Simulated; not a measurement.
# Simulated STM of Pt(210), part 3 of 3

Aim: Tersoff-Hamann images and vacuum spectra of Pt(210).

Plane-wave DFT, LDA, built-in PAW (the session's first sound run).

So far, work function, upper face (eV): step 2 (relaxation) 5.62; step 3 (images and spectra) 5.61.

### Step 5. A changed input: efield.ramp_width = 0.15

Level of this step: plane-wave DFT, LDA, built-in PAW; Tersoff-Hamann images.

Another changed input: it repeats the earlier run that gave the images with efield.ramp_width from 0.06 to 0.15; its output block differs too.

Contents of input.yaml:

```yaml
crystal:
  lattice:
    - [3.92, 0.0, 0.0]
    - [-1.96, 4.38269324, 0.0]
    - [0.0, 0.0, 25.7653864718]
  atoms:
    - { symbol: Pt, position: [0.1, 0.2, 0.3298999613] }
    - { symbol: Pt, position: [0.8, 0.6, 0.363919969] }
    - { symbol: Pt, position: [0.5, 0.0, 0.3979399768] }
    - { symbol: Pt, position: [0.2025233847, 0.4047620183, 0.4300043002] }
    - { symbol: Pt, position: [0.9064672025, 0.8131619366, 0.4643723681] }
    - { symbol: Pt, position: [0.6092679169, 0.2186550892, 0.4982589461] }
    - { symbol: Pt, position: [0.306131649, 0.6118426061, 0.5307311492] }
    - { symbol: Pt, position: [0.0083789104, 0.0171025323, 0.5623116479] }
    - { symbol: Pt, position: [0.7214681052, 0.4432208804, 0.6016745211] }
    - { symbol: Pt, position: [0.4157625548, 0.8315971817, 0.6325442827] }
    - { symbol: Pt, position: [0.1095217182, 0.219611033, 0.6572444907] }
kpoints:
  mp_grid: { grid: [16, 14, 1] }
hamiltonian:
  xc: lda
scf:
  occupations: { method: fermi_dirac, width: 0.05 }
  convergence: { dr2_threshold: 1.0e-09 }
  n_extra_bands: 23
efield:
  axis: 3
  dipole_correction: true
  ramp_position: 0.97
  ramp_width: 0.15
output:
  band_densities: [{ e_range: [-1.0, 0] }, { e_range: [0, 1.0] }]
  write_potential: true
  write_density: true
  volumetric_format: npy
```

Command:

```
$ dft run input.yaml --threads 4 --pin off --max-ram 6144MiB --backend cpu --events-out ev --progress --plain --runs-dir out
```

Numbers of over 12 decimals in the logs are rounded to 6 here.

What it wrote:

```text
[...]
Crystal: 11 atoms, lattice volume = 442.653 Å³
Basis set: ecut = 420 eV, 8619 PW (Γ)
Bands: 122, of which v1, the nominal top of the filled ones, is band 99 counted from 1 (98 counted from 0)
Symmetry: 1 space group operations
[...]
k-points: 114 of 224 (time reversal used)
[...]
SCF iter   1: F=—  HF=-134689.312557 eV  |F-HF|=—  |Δ(HF+E_count)|=         —  Δρ=1.10e-2  dr2=3.99e0  ethr=1.77e-3  p=-0.017 e·Å  D=-6.88e-3 V/Å  ΔV_dip=0.18 eV  dr2_dipole=2.32e-1  V_vac-E_F(+/−)=5.31/5.13 eV  ⟨swp⟩=7.9  Hψ=60673  notcnv=0  defer=642
[...]
SCF iter  14: F=-134689.205773 eV  HF=-134689.205773 eV  |F-HF|=2.04e-10  |Δ(HF+E_count)|=  5.53e-10  Δρ=1.60e-7  dr2=1.93e-10  ethr=1.00e-12  p=-0.009 e·Å  D=-3.86e-3 V/Å  ΔV_dip=0.10 eV  dr2_dipole=9.48e-12  V_vac-E_F(+/−)=5.61/5.51 eV  ⟨swp⟩=14.5  Hψ=47565  notcnv=0
SCF 1 converged in 14 iterations: F = -134689.205773 eV  dr2 = 1.93e-10
[...]
SCF converged after 14 iterations
Free energy (F): -134689.205773 eV
[...]
Internal energy: -134689.032428 eV  (E = F + TS)
E sigma→0 (E₀):  -134689.119100 eV
Entropy (-TS):   -0.173345 eV (-15.759 meV/atom)
Fermi energy:    5.116530 eV
Dipole field:    D = -0.003860 V/Å  (p = -0.009442 e·Å, saw-weighted, corrected)
Work function:   Φ+ = 5.6066 eV   Φ− = 5.5072 eV
[...]
--- Band table (eV; the first three rows and the last of 114) ---
  k-point 0: bands = [... 95 lower, 4.9857, 5.0481, 5.0517, 5.1103, 5.2923, 5.3629, 5.5416, 5.6979, ... 19 higher]
  k-point 1: bands = [... 95 lower, 4.8981, 4.9390, 5.0152, 5.2508, 5.3174, 5.3687, 5.4873, 5.7173, ... 19 higher]
  k-point 2: bands = [... 95 lower, 4.7807, 4.8409, 4.9428, 5.2533, 5.3768, 5.3834, 5.4854, 5.7256, ... 19 higher]
  k-point 113: bands = [... 95 lower, 4.6863, 4.9287, 4.9951, 5.1045, 5.1194, 5.2741, 5.5042, 5.6094, ... 19 higher]
--- Band densities, each state counted as filled ---
  window                                       electrons  max residual (eV)  cut levels
  e_range: [-1, 0]                             18.642857             4.9e-6           0
  e_range: [0, 1]                               8.839286             2.6e-4           0
```

Wall time 2.8 min (4 threads of Intel Xeon Platinum 8488C (Sapphire Rapids), shared host); peak memory 5.8 GiB.

This step gave:

- dipole along the normal: -0.009442 e·Å
- step between the vacuum levels: 0.09948 eV

Tip height over the top atom over a1 and a2. Constant current at the density 1.340e-04 e/Å^3, sample bias -1 V.

Ten even steps from '0' (2.61 Å) to '9' (3.24 Å):
```
777766655554444455566667777
665555544444444444555556666
444444444444444444444444444
333333333333333333333333333
222223333333333322221111111
112233333333333221110000001
223334444444433221100000001
334455555554443321100000112
455566666665544332111112234
666777777766655433222233455
778888888777665443333445566
888999988887765544444556778
999999999887766555555667788
999999999887766555566778899
999999998877665555667788899
999999888776655555667788999
999988877766555555667788889
888877766655555555666777888
```
Columns: a1 from 0 to 0.963; rows upwards: a2 from 0 to 0.944.

Tip height over the top atom over a1 and a2. Constant current at the density 2.235e-04 e/Å^3, sample bias +1 V.

Ten even steps from '0' (2.65 Å) to '9' (3.26 Å):
```
555554444333333333444555555
444333332222222233333344444
222222222222222222222222222
111111112222221111111111111
001111222222222111100000000
011222233333222211000000000
122333444444333221100000011
334455555555443322111111122
555666676666554433222222334
667778887777665443333334455
788889888887765544444455667
899999999887766554445566778
999999999887766555555667888
999999998887665555556677889
999999988776655555566778889
999988887766555555566778888
888877766655444445556677788
777666655444433444455666677
```
Columns: a1 from 0 to 0.963; rows upwards: a2 from 0 to 0.944.

```tsv
quantity	this run	earlier run	difference
work function, upper face (eV)	5.607	5.607	4.4e-6
work function, lower face (eV)	5.507	5.507	-4.3e-5
dipole along the normal (e·Å)	-0.009442	-0.009440	-1.9e-6
decay constant at -1 V (Å⁻¹)	1.375	1.375	8.3e-7
corrugation at -1 V, setpoint from 3 Å (Å)	0.6292	0.6292	-1.3e-7
decay constant at +1 V (Å⁻¹)	1.223	1.223	6.9e-7
corrugation at +1 V, setpoint from 3 Å (Å)	0.6061	0.6061	1.7e-6
```

Nothing in the table moves by 0.01 in its unit (for the dipole 0.5 % and 5e-5 e·Å).

### Step 6. Outcome

```
work function                                                       : 5.61 eV
filled states, sample bias -0.3 V, setpoint the mean density at 3 Å : corrugation 0.71 Å, highest over Pt
filled states, sample bias -0.3 V, setpoint the mean density at 5 Å : corrugation 0.29 Å, highest over Pt
filled states, sample bias -1 V, setpoint the mean density at 3 Å   : corrugation 0.63 Å, highest over Pt
filled states, sample bias -1 V, setpoint the mean density at 5 Å   : corrugation 0.24 Å, highest over Pt
filled states, sample bias -2 V, setpoint the mean density at 3 Å   : corrugation 0.56 Å, highest over Pt
filled states, sample bias -2 V, setpoint the mean density at 5 Å   : corrugation 0.21 Å, highest over Pt
empty states, sample bias +0.3 V, setpoint the mean density at 3 Å  : corrugation 0.70 Å, highest over Pt
empty states, sample bias +0.3 V, setpoint the mean density at 5 Å  : corrugation 0.22 Å, highest over Pt
empty states, sample bias +1 V, setpoint the mean density at 3 Å    : corrugation 0.61 Å, highest over Pt
empty states, sample bias +1 V, setpoint the mean density at 5 Å    : corrugation 0.20 Å, highest over Pt
empty states, sample bias +2 V, setpoint the mean density at 3 Å    : corrugation 0.57 Å, highest over Pt
empty states, sample bias +2 V, setpoint the mean density at 5 Å    : corrugation 0.18 Å, highest over Pt
```

**Reading.** The bright spots lie over Pt in the filled states and over Pt in the empty states, with corrugations from 0.18 to 0.71 Å. Between 3 and 5 Å the density falls as exp(−2κz) with κ from 1.12 to 1.40 Å⁻¹, so the current drops by a factor of 9.5 to 16 per ångström. On this stepped face the corrugation is mostly the profile of the step. The Tersoff-Hamann model takes an s-wave tip and leaves out forces between tip and sample. The in-plane cell was held at the value typed in, not relaxed. Spin-orbit coupling is left out, which matters for the bands of elements this heavy.

[Logs are printed without paths, hosts, clocks, repeated set-up lines and the standing remarks that a program may print on its own settings, such as how far it seeks lower states.]

[Hosts, paths, dates, database ids (printed as entryN), source tags and the programs' standing remarks are cut or masked in the printed files.]
